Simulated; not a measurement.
# The VSi2N4 monolayer between two gates, part 3 of 4

How does the VSi2N4 monolayer take up charge from its gate?

Plane-wave DFT, PBE-D3(BJ), built-in PAW (the session's first sound run).

So far. Step 5 (Gated layer, added electrons -2×10¹³ per cm²): Against the uncharged case this takes -0.79 V.

## 6. Gated layer, added electrons -4×10¹³ per cm²

The input, input.yaml:

```yaml
crystal:
  lattice:
    - [2.8662241382, 0.0, 0.0]
    - [-1.4331120691, 2.4822229167, 0.0]
    - [0.0, 0.0, 43.6989233752]
  atoms:
    - { symbol: "N", position: [0.0, 0.0, 0.4210630052] }
    - { symbol: Si, position: [0.3333333333, 0.6666666667, 0.4333369692] }
    - { symbol: "N", position: [0.3333333333, 0.6666666667, 0.4734004558], spin: -0.04 }
    - { symbol: V, position: [0.0, 0.0, 0.5], spin: 0.72 }
    - { symbol: "N", position: [0.3333333333, 0.6666666667, 0.5265995442], spin: -0.04 }
    - { symbol: Si, position: [0.3333333333, 0.6666666667, 0.5666630308] }
    - { symbol: "N", position: [0.0, 0.0, 0.5789369948] }
  periodic: [true, true, false]
  symmetry: { detect: true }
magnetization:
  spin_polarized: true
total_charge: 0.028458
kpoints:
  mp_grid: { grid: [60, 60, 1] }
hamiltonian:
  xc: pbe
  dispersion: d3bj
scf:
  occupations: { method: fermi_dirac, width: 0.02585 }
  convergence: { dr2_threshold: 1.0e-10 }
output:
  forces: true
  eigenvalues: true
  write_potential: true
  write_density: true
  volumetric_format: npy
external_charges:
  - { charge: 0, barrier: 10, axis: 3, height: 28.299, sigma: 0.25 }
  - { charge: -0.014229, axis: 3, height: 29.799, sigma: 0.42 }
  - { charge: 0, barrier: 10, axis: 3, height: 15.4, sigma: 0.25 }
  - { charge: -0.014229, axis: 3, height: 13.9, sigma: 0.42 }
```

Launch:

```console
dft run input.yaml --threads 4 --pin off --max-ram 12288MiB --backend cpu --events-out ev --progress --plain --runs-dir out
```

Numbers of over 12 decimals in the logs are rounded to 6 here.

Output:

```text
[...]
Crystal: 7 atoms, lattice volume = 310.901 Å³
Basis set: ecut = 420 eV, 6111 PW (Γ), exchange–correlation on 40×40×600 points (8 copies of the dense FFT grid, shifted against one another)
Bands: 28, of which v1, the nominal top of the filled ones, is band 20 counted from 1 (19 counted from 0)
Symmetry: 12 space group operations
[...]
k-point 0 ↑: bands = [... 16 lower, -10.2317, -8.8300, -8.8300, -8.7625, -6.9107, -4.4026, -4.4026, -4.3171, ... 4 higher]
  k-point 1 ↑: bands = [... 16 lower, -10.2293, -8.8585, -8.8354, -8.7354, -6.9130, -4.4075, -4.3967, -4.3252, ... 4 higher]
  k-point 2 ↑: bands = [... 16 lower, -10.2220, -8.9066, -8.8514, -8.6924, -6.9206, -4.4216, -4.3795, -4.3485, ... 4 higher]
  k-point 330 ↓: bands = [... 16 lower, -10.9381, -10.5907, -8.8370, -8.2530, -6.4707, -4.8552, -3.8957, -3.6026, ... 4 higher]
[key lines of the parts left out:]
SCF converged after 14 iterations
Magnetization: 0.9714 μB (20.9715 up, 20.0000 down)
Free energy (F): -5728.066558 eV
Fermi energy:    -7.001663 eV
```

It took 4.2 min on 4 threads of Intel Xeon Platinum 8559C (Emerald Rapids), shared host; peak memory 3.8 GiB.

Against the uncharged case this takes -1.56 V.

## 7. Gated layer, added electrons -7×10¹³ per cm²

input.yaml: that of step 6 with these lines changed.

```diff
@@ -17,3 +17,3 @@
   spin_polarized: true
-total_charge: 0.028458
+total_charge: 0.049802
 kpoints:
@@ -34,4 +34,4 @@
   - { charge: 0, barrier: 10, axis: 3, height: 28.299, sigma: 0.25 }
-  - { charge: -0.014229, axis: 3, height: 29.799, sigma: 0.42 }
+  - { charge: -0.024901, axis: 3, height: 29.799, sigma: 0.42 }
   - { charge: 0, barrier: 10, axis: 3, height: 15.4, sigma: 0.25 }
-  - { charge: -0.014229, axis: 3, height: 13.9, sigma: 0.42 }
+  - { charge: -0.024901, axis: 3, height: 13.9, sigma: 0.42 }
```

Output:

```text
[...]
Crystal: 7 atoms, lattice volume = 310.901 Å³
Basis set: ecut = 420 eV, 6111 PW (Γ), exchange–correlation on 40×40×600 points (8 copies of the dense FFT grid, shifted against one another)
Bands: 28, of which v1, the nominal top of the filled ones, is band 20 counted from 1 (19 counted from 0)
Symmetry: 12 space group operations
[...]
k-point 0 ↑: bands = [... 16 lower, -11.2881, -9.9223, -9.9223, -9.7938, -7.9911, -5.4989, -5.4989, -5.4051, ... 4 higher]
  k-point 1 ↑: bands = [... 16 lower, -11.2867, -9.9421, -9.9276, -9.7754, -7.9936, -5.5037, -5.4930, -5.4129, ... 4 higher]
  k-point 2 ↑: bands = [... 16 lower, -11.2822, -9.9841, -9.9435, -9.7383, -8.0014, -5.5172, -5.4758, -5.4353, ... 4 higher]
  k-point 330 ↓: bands = [... 16 lower, -11.9811, -11.6652, -9.8424, -9.2799, -7.5742, -5.9814, -4.9691, -4.7049, ... 4 higher]
[key lines of the parts left out:]
SCF converged after 15 iterations
Magnetization: 0.9502 μB (20.9502 up, 20.0000 down)
Free energy (F): -5727.907205 eV
Fermi energy:    -8.168489 eV
```

Wall time 5 min (4 threads); peak memory 3.8 GiB.

Against the uncharged case this takes -2.73 V.

## 8. Gated layer, added electrons -11×10¹³ per cm²

input.yaml: that of step 7 with these lines changed.

```diff
@@ -17,3 +17,3 @@
   spin_polarized: true
-total_charge: 0.049802
+total_charge: 0.07826
 kpoints:
@@ -34,4 +34,4 @@
   - { charge: 0, barrier: 10, axis: 3, height: 28.299, sigma: 0.25 }
-  - { charge: -0.024901, axis: 3, height: 29.799, sigma: 0.42 }
+  - { charge: -0.03913, axis: 3, height: 29.799, sigma: 0.42 }
   - { charge: 0, barrier: 10, axis: 3, height: 15.4, sigma: 0.25 }
-  - { charge: -0.024901, axis: 3, height: 13.9, sigma: 0.42 }
+  - { charge: -0.03913, axis: 3, height: 13.9, sigma: 0.42 }
```

Output:

```text
[...]
Crystal: 7 atoms, lattice volume = 310.901 Å³
Basis set: ecut = 420 eV, 6111 PW (Γ), exchange–correlation on 40×40×600 points (8 copies of the dense FFT grid, shifted against one another)
Bands: 28, of which v1, the nominal top of the filled ones, is band 20 counted from 1 (19 counted from 0)
Symmetry: 12 space group operations
[...]
k-point 0 ↑: bands = [... 16 lower, -12.6833, -11.3839, -11.3839, -11.1743, -9.4371, -6.9660, -6.9660, -6.8617, ... 4 higher]
  k-point 1 ↑: bands = [... 16 lower, -12.6835, -11.3982, -11.3892, -11.1613, -9.4397, -6.9705, -6.9602, -6.8690, ... 4 higher]
  k-point 2 ↑: bands = [... 16 lower, -12.6835, -11.4331, -11.4050, -11.1312, -9.4479, -6.9834, -6.9429, -6.8903, ... 4 higher]
  k-point 330 ↓: bands = [... 16 lower, -13.3809, -13.1035, -11.1878, -10.6526, -9.0522, -7.4875, -6.4072, -6.1813, ... 4 higher]
[key lines of the parts left out:]
SCF converged after 16 iterations
Magnetization: 0.9217 μB (20.9217 up, 20.0000 down)
Free energy (F): -5727.657926 eV
Fermi energy:    -9.738361 eV
```

Run time: 4.7 min. Hardware: 4 threads; peak memory 3.9 GiB; 18 min of CPU time.

Against the uncharged case this takes -4.30 V.

## 9. Gated layer, added electrons 2×10¹³ per cm²

input.yaml, the sections that differ from step 8:

```yaml
total_charge: -0.01423
kpoints:
  mp_grid: { grid: [60, 60, 1] }
  band_path:
    path: [[0, 0, 0], [0.5, 0, 0], [0.33333333, 0.33333333, 0], [0, 0, 0]]
    npoints: 16
output:
  forces: true
  eigenvalues: true
  dos: { projected: true, e_range: [-3, 3], de: 0.01 }
  write_potential: true
  write_density: true
  volumetric_format: npy
  elf: true
external_charges:
  - { charge: 0, barrier: 10, axis: 3, height: 28.299, sigma: 0.25 }
  - { charge: 0.007115, axis: 3, height: 29.799, sigma: 0.42 }
  - { charge: 0, barrier: 10, axis: 3, height: 15.4, sigma: 0.25 }
  - { charge: 0.007115, axis: 3, height: 13.9, sigma: 0.42 }
# crystal, magnetization, hamiltonian, scf: as in step 8
```

Output:

```text
[...]
Crystal: 7 atoms, lattice volume = 310.901 Å³
Basis set: ecut = 420 eV, 6111 PW (Γ), exchange–correlation on 40×40×600 points (8 copies of the dense FFT grid, shifted against one another)
Bands: 28, of which v1, the nominal top of the filled ones, is band 21 counted from 1 (20 counted from 0)
Symmetry: 12 space group operations
[...]
k-point 0 ↑: bands = [... 17 lower, -6.7098, -6.6545, -6.6545, -4.7469, -2.2185, -2.2185, -2.1450, -2.1450, ... 3 higher]
  k-point 1 ↑: bands = [... 17 lower, -6.7381, -6.6599, -6.6277, -4.7491, -2.2240, -2.2127, -2.1539, -2.1479, ... 3 higher]
  k-point 2 ↑: bands = [... 17 lower, -6.7841, -6.6760, -6.5871, -4.7562, -2.2393, -2.1954, -2.1795, -2.1570, ... 3 higher]
  k-point 330 ↓: bands = [... 17 lower, -8.4546, -6.8366, -6.2070, -4.2834, -2.6402, -1.7677, -1.4174, -0.8156, ... 3 higher]
[key lines of the parts left out:]
SCF converged after 15 iterations
Magnetization: 0.9849 μB (20.9995 up, 20.0147 down)
Free energy (F): -5728.314669 eV
Fermi energy:    -4.668519 eV
```

It took 4.8 min on 4 threads; peak memory 3.9 GiB.

The density of states has structure finer than the step of the table below, so its rows give means over 0.1 eV, whole bins alone (the curve runs from -3 to 2.05 eV). Peaks (eV: height): total -2.70: 4.25, -2.23: 9.72, -1.81: 4.68, -1.02: 7.06, 0.10: 7.22, 1.83: 3.28; up -2.92: 2.18, -2.50: 3.91, -2.28: 5.18, -1.81: 2.05, -1.02: 7.06, 1.83: 3.28; down -2.65: 2.25, -2.41: 4.24, -2.23: 6.19, -1.81: 2.63, 0.07: 6.91, 0.10: 7.22.

The density of states by energy, zero at the Fermi level of the run, which the smearing sets inside the gap; means over each step; values in states/eV a cell:

| energy (eV) | total | up | down |
| --- | --- | --- | --- |
| -2.9 | 3.77 | 1.85 | 1.92 |
| -2.8 | 3.81 | 1.89 | 1.92 |
| -2.7 | 3.78 | 1.81 | 1.97 |
| -2.6 | 3.24 | 1.70 | 1.55 |
| -2.5 | 5.20 | 3.03 | 2.17 |
| -2.4 | 6.57 | 3.00 | 3.57 |
| -2.3 | 7.73 | 4.14 | 3.59 |
| -2.2 | 6.87 | 2.67 | 4.20 |
| -2.1 | 4.37 | 1.94 | 2.43 |
| -2.0 | 3.54 | 1.62 | 1.92 |
| -1.9 | 2.84 | 1.30 | 1.54 |
| -1.8 | 2.56 | 1.17 | 1.39 |
| -1.7 | 0.862 | 0.419 | 0.443 |
| -1.6 | 0.788 | 0.376 | 0.412 |
| -1.5 | 0.0621 | 0.0200 | 0.0421 |
| -1.4 | 0 | 0 | 0 |
| -1.3 | 0 | 0 | 0 |
| -1.2 | 0 | 0 | 0 |
| -1.1 | 0 | 0 | 0 |
| -1.0 | 3.90 | 3.90 | 0 |
| -0.9 | 1.85 | 1.85 | 0 |
| -0.8 | 1.20 | 1.20 | 0 |
| -0.7 | 0.880 | 0.880 | 0 |
| -0.6 | 0.682 | 0.682 | 0 |
| -0.5 | 0.475 | 0.475 | 0 |
| -0.4 | 0.253 | 0.253 | 0 |
| -0.3 | 0.249 | 0.249 | 0 |
| -0.2 | 0.266 | 0.266 | 0 |
| -0.1 | 0.236 | 0.236 | 0 |
| 0.0 | 0 | 0 | 0 |
| 0.1 | 4.60 | 0 | 4.60 |
| 0.2 | 1.90 | 0 | 1.90 |
| 0.3 | 1.17 | 0 | 1.17 |
| 0.4 | 0.574 | 0 | 0.574 |
| 0.5 | 0.313 | 0 | 0.313 |
| 0.6 | 0.328 | 0.0559 | 0.273 |
| 0.7 | 0.459 | 0.214 | 0.246 |
| 0.8 | 0.481 | 0.251 | 0.229 |
| 0.9 | 0.520 | 0.298 | 0.222 |
| 1.0 | 0.588 | 0.356 | 0.232 |
| 1.1 | 0.703 | 0.430 | 0.273 |
| 1.2 | 0.534 | 0.534 | 0 |
| 1.3 | 0.686 | 0.686 | 0 |
| 1.4 | 0.946 | 0.946 | 0 |
| 1.5 | 1.14 | 1.14 | 0 |
| 1.6 | 1.52 | 1.52 | 0 |
| 1.7 | 2.07 | 2.07 | 0 |
| 1.8 | 2.71 | 2.71 | 0 |
| 1.9 | 2.19 | 2.19 | 0 |
| 2.0 | 1.89 | 1.82 | 0.0609 |

Against the uncharged case this takes +0.77 V.

## 10. Gated layer, added electrons 6×10¹³ per cm²

input.yaml: that of step 9 with these lines changed.

```diff
@@ -17,3 +17,3 @@
   spin_polarized: true
-total_charge: -0.01423
+total_charge: -0.042688
 kpoints:
@@ -39,4 +39,4 @@
   - { charge: 0, barrier: 10, axis: 3, height: 28.299, sigma: 0.25 }
-  - { charge: 0.007115, axis: 3, height: 29.799, sigma: 0.42 }
+  - { charge: 0.021344, axis: 3, height: 29.799, sigma: 0.42 }
   - { charge: 0, barrier: 10, axis: 3, height: 15.4, sigma: 0.25 }
-  - { charge: 0.007115, axis: 3, height: 13.9, sigma: 0.42 }
+  - { charge: 0.021344, axis: 3, height: 13.9, sigma: 0.42 }
```

Output:

```text
[...]
Crystal: 7 atoms, lattice volume = 310.901 Å³
Basis set: ecut = 420 eV, 6111 PW (Γ), exchange–correlation on 40×40×600 points (8 copies of the dense FFT grid, shifted against one another)
Bands: 28, of which v1, the nominal top of the filled ones, is band 21 counted from 1 (20 counted from 0)
Symmetry: 12 space group operations
[...]
k-point 0 ↑: bands = [... 17 lower, -5.3475, -5.2088, -5.2088, -3.2940, -0.7666, -0.7666, -0.6945, -0.6945, ... 3 higher]
  k-point 1 ↑: bands = [... 17 lower, -5.3615, -5.2143, -5.1964, -3.2961, -0.7724, -0.7608, -0.7042, -0.6974, ... 3 higher]
  k-point 2 ↑: bands = [... 17 lower, -5.3946, -5.2305, -5.1690, -3.3027, -0.7888, -0.7435, -0.7316, -0.7063, ... 3 higher]
  k-point 330 ↓: bands = [... 17 lower, -7.0401, -5.5108, -4.8481, -2.8418, -1.2060, -0.3648, 0.0234, 0.6275, ... 3 higher]
[key lines of the parts left out:]
SCF converged after 14 iterations
Magnetization: 0.9566 μB (20.9996 up, 20.0431 down)
Free energy (F): -5728.429109 eV
Fermi energy:    -3.209283 eV
```

The job ended after 4.6 min (4 threads; peak memory 3.9 GiB).

Against the uncharged case this takes +2.23 V.

## 11. The series together

This step: plane-wave DFT, PBE-D3(BJ), built-in PAW; charging by gates.

The potential behind each gate is read from every run and counted from the uncharged case.

Voltage on the gate against the layer's Fermi level, from the uncharged case, mean of the two gates. Table of gate voltage by added electrons:

| added electrons (10¹³ per cm²) | gate voltage (V) |
| --- | --- |
| -11.00 | -4.30 |
| -7.00 | -2.73 |
| -4.00 | -1.56 |
| -2.00 | -0.791 |
| -1.00 | -0.402 |
| 0.00 | 0 |
| 2.00 | 0.770 |
| 6.00 | 2.23 |

Charge step over voltage step between neighbouring densities. Table of total capacitance by added electrons:

| added electrons (10¹³ per cm²) | total capacitance (µF/cm²) |
| --- | --- |
| -9.00 | 4.08 |
| -5.50 | 4.12 |
| -3.00 | 4.15 |
| -1.50 | 4.12 |
| -0.50 | 3.98 |
| 1.00 | 4.16 |
| 4.00 | 4.39 |

Table of total moment by added electrons:

| added electrons (1e13 /cm²) | total moment (μB) |
| --- | --- |
| -11.00 | 0.922 |
| -7.00 | 0.950 |
| -4.00 | 0.971 |
| -2.00 | 0.985 |
| -1.00 | 0.992 |
| 0.00 | 0.996 |
| 2.00 | 0.985 |
| 6.00 | 0.957 |

By hand: 10¹³ electrons per cm² are 0.001 e/Å², which by Gauss's law end a field of 0.181 V/Å. At 11×10¹³ holes per cm², shared by two gates, the field towards a gate is 0.995 V/Å, which over the 4.5 Å from the outer atoms would drop 4.48 V; the run needs 4.30 V.

## 12. Varying the input

This step: plane-wave DFT, PBE-D3(BJ), built-in PAW.

A run with a changed input: it repeats the earlier run at -1 × 10¹³ added electrons per cm² with scf.occupations.width from 0.02585 removed and scf.occupations.method from fermi_dirac to tetrahedron_uncorrected.

input.yaml, the sections that differ from step 10:

```yaml
total_charge: 0.007114
kpoints:
  mp_grid: { grid: [60, 60, 1] }
scf:
  occupations: { method: tetrahedron_uncorrected }
  convergence: { dr2_threshold: 1.0e-10 }
output:
  forces: true
  eigenvalues: true
  write_potential: true
  write_density: true
  volumetric_format: npy
external_charges:
  - { charge: 0, barrier: 10, axis: 3, height: 28.299, sigma: 0.25 }
  - { charge: -0.003557, axis: 3, height: 29.799, sigma: 0.42 }
  - { charge: 0, barrier: 10, axis: 3, height: 15.4, sigma: 0.25 }
  - { charge: -0.003557, axis: 3, height: 13.9, sigma: 0.42 }
# crystal, magnetization, hamiltonian: as in step 10
```

Output:

```text
[...]
Crystal: 7 atoms, lattice volume = 310.901 Å³
Basis set: ecut = 420 eV, 6111 PW (Γ), exchange–correlation on 40×40×600 points (8 copies of the dense FFT grid, shifted against one another)
Bands: 28, of which v1, the nominal top of the filled ones, is band 20 counted from 1 (19 counted from 0)
Symmetry: 12 space group operations
[...]
k-points: 331 of 3600 (time reversal used)
[...]
Starting moments: Σ|m| = 0.8 μB on 3 of 7 sites
[...]
SCF iter   1: F=—  HF=-5736.527379 eV  |F-HF|=—  |Δ(HF+E_count)|=         —  Δρ=5.15e-2 (↑5.15e-2 ↓4.81e-2)  dr2=3.36e1  dr2_m=5.68e-2  M=0.681 μB ∫|m|=0.720 μB  β_m=0.30  ethr=3.10e-3  ⟨swp⟩=14.6  Hψ=177614  notcnv=0
[...]
SCF iter   6: F=—  HF=-5728.191929 eV  |F-HF|=—  |Δ(HF+E_count)|=   2.04e-3  Δρ=6.88e-4 (↑5.09e-4 ↓6.88e-4)  dr2=1.39e-3  dr2_m=6.46e-4  M=0.993 μB ∫|m|=1.143 μB  β_m=0.30  ethr=2.10e-4  ⟨swp⟩=4.0  Hψ=43739  notcnv=0  defer=1065
[...]
spin-set hold released at iteration 6 (site moments contracting): the magnetisation degrees of freedom join the quasi-Newton model from the next iteration; the mixer history was flushed
SCF iter   7: F=—  HF=-5728.196879 eV  |F-HF|=—  |Δ(HF+E_count)|=   4.95e-3  Δρ=7.07e-4 (↑7.07e-4 ↓3.34e-4)  dr2=1.15e-3  dr2_m=5.91e-4  M=0.993 μB ∫|m|=1.151 μB  β_m=0.62  ethr=3.40e-6  ⟨swp⟩=4.2  Hψ=59002  notcnv=0  defer=1094
[...]
SCF iter  18: F=-5728.202216 eV  HF=-5728.202216 eV  |F-HF|=1.48e-10  |Δ(HF+E_count)|=  2.51e-10  Δρ=9.68e-8 (↑9.68e-8 ↓8.26e-8)  dr2=8.02e-11  dr2_m=1.60e-11  M=0.993 μB ∫|m|=1.177 μB  ethr=1.00e-12  ⟨swp⟩=20.7  Hψ=196985  notcnv=0
SCF 1 converged in 18 iterations: F = -5728.202216 eV  dr2 = 8.02e-11
[...]
SCF converged after 18 iterations
Magnetization: 0.9929 μB (20.9929 up, 20.0000 down)
Absolute magnetization: 1.1770 μB (∫|ρ↑−ρ↓|, with the PAW one-centre terms)
[...]
Per-site moments (μB) at R_I (Å): [(0.00298649, 0.717572), (0.00292769, 0.717572), (-0.037145, 0.722177), (0.740290, 0.834181), (-0.037145, 0.722177), (0.00292769, 0.717572), (0.00298649, 0.717572)]
Free energy (F): -5728.202216 eV
[...]
Internal energy: -5728.202216 eV  (E = F + TS)
E sigma→0 (E₀):  -5728.202216 eV
Fermi energy:    -5.852812 eV
[...]
--- Forces (eV/Å), atoms and charges each counted from 1 ---
  atom   1  N     -0.00000000    -0.00000000     0.03549863
  atom   2  Si     0.00000000     0.00000000    -0.04615359
  atom   3  N      0.00000000    -0.00000000     0.01457432
  atom   4  V     -0.00000000    -0.00000000     0.00000000
  atom   5  N     -0.00000000    -0.00000000    -0.01457432
  atom   6  Si     0.00000000     0.00000000     0.04615359
  atom   7  N      0.00000000    -0.00000000    -0.03549863
  external charge   1     0.00000000     0.00000000     0.00810379
  external charge   2     0.00000000     0.00000000    -0.00016115
  external charge   3     0.00000000     0.00000000    -0.00810626
  external charge   4     0.00000000     0.00000000     0.00016115
  max |Σ_I F_I| component, the external charges' with the atoms': 2.48e-6 eV/Å
--- Band table (eV; the first three rows and the last of 662) ---
  k-point 0 ↑: bands = [... 16 lower, -9.1691, -7.7418, -7.7418, -7.7352, -5.8344, -3.3104, -3.3104, -3.2335, ... 4 higher]
  k-point 1 ↑: bands = [... 16 lower, -9.1661, -7.7890, -7.7472, -7.6893, -5.8367, -3.3156, -3.3046, -3.2420, ... 4 higher]
  k-point 2 ↑: bands = [... 16 lower, -9.1569, -7.8402, -7.7633, -7.6435, -5.8440, -3.3303, -3.2873, -3.2664, ... 4 higher]
  k-point 330 ↓: bands = [... 16 lower, -9.9018, -9.5204, -7.8349, -7.2290, -5.3718, -3.7323, -2.8273, -2.5050, ... 4 higher]
```

Elapsed: 4.7 min, on 4 threads; peak memory 3.8 GiB; 18 min of CPU time.

This step gave:

```yaml
total_moment: 0.9929 μB
site_moments: 0.002986, 0.002928, -0.03714, 0.7403, -0.03714, 0.002928, 0.002986 μB
potential_beyond_the_upper_barrier_and_gate_less_the_barrier_from_the_fermi_level: 5.853 eV
```

| quantity | this run | earlier run | difference |
| --- | --- | --- | --- |
| total moment (μB) | 0.9929 | 0.9919 | 9.6e-4 |
| potential beyond the upper barrier and gate, less the barrier, from the Fermi level (eV) | 5.853 | 5.841 | 0.012 |

What moves beyond 0.01 in its unit (for the dipole 0.5 % and 5e-5 e·Å): potential beyond the upper barrier and gate, less the barrier, from the Fermi level (+0.0118 eV).

(Continued in part 4 of 4.)

[Logs are printed without paths, hosts, clocks, repeated set-up lines and the standing remarks that a program may print on its own settings, such as how far it seeks lower states.]

[Hosts, paths, dates, database ids (printed as entryN), source tags and the programs' standing remarks are cut or masked in the printed files.]

[Maps of the electrostatic potential energy from the program leave out the sawtooth potential of an applied field or a dipole correction, so their vacuum need not be flat; planar profiles and work functions include it.]

[The density of states shown here was stored with 400 of the rows of the run's finer table, so its peaks can read low, often by over a quarter, or be missed, and its means over a window can be off by a tenth or more.]
